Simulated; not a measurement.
# Calculated records

```xyz
3
Lattice="2.751 0.000 0.000 0.000 2.751 0.000 0.000 0.000 31.900" Properties=species:S:1:pos:R:3 subject="Electron–phonon scattering in Al(100) film of 3 layers" method="DFT PBE, scalar-relativistic, plane waves, PAW; PAW set soft_1" program="unnamed code" settings_of_one_run="cutoff 420 eV, 9×9×1 k-mesh, Methfessel-Paxton occupations, smearing width 0.2 eV, 12×12×1 scattering mesh, 3×3×1 q-mesh, PAW set soft 1" cost="8 runs, 5 min in all on 4 threads of Arm Neoverse V1, shared host (the runs of this entry)" notes="In doubt: the program doubts the meshes or the phonons of the coupling sums (in some of the runs), which bears on λ, Tc and transport values. Values taken over the cell’s volume include its vacuum. The program’s warnings: symmetry narrowed by fft grid and vibrations at or below zero. The resistivity is not converged: the component that moves most changes by 143 % between the two finest meshes at 300 K. The structure is a hand-built model. A finer rung stopped at an imaginary mode of its scattering step, so the stability of the lattice, and with it these numbers, is not settled. The imaginary mode of the coarsest meshes is gone at the same wavevector on the finer ones. In the run quoted no mode is imaginary at the wavevectors of the 3×3×1 mesh; another run of the session found or stopped at an imaginary mode. In the plain interpolation 0.2 % of the modes are imaginary. Only scattering by harmonic phonons counts; impurities, grain boundaries and thermal expansion are left out. The structure was built by hand as an ordered model, and its stability against other phases was not tested." run="PBE, q 3×3×1, k 9×9×1, scattering 12×12×1" coupling_constant_lambda="0.668" log_mean_phonon_energy_omega_log="14.4 meV" states_at_the_fermi_level="0.657 states/eV/spin/cell" sheet_resistance_at_300_k="114 Ω per square" change_between_its_two_finest_scattering_meshes="λ 8 %, resistivity at 300 K 143 %" time_of_that_run="97 s"
Al    0.000    0.000    5.394
Al    1.375    1.375    7.525
Al    0.000    0.000    9.656
```

[Logs are printed without paths, hosts, clocks, repeated set-up lines and the standing remarks that a program may print on its own settings, such as how far it seeks lower states.]

[Hosts, paths, dates, database ids (printed as entryN), source tags and the programs' standing remarks are cut or masked in the printed files.]
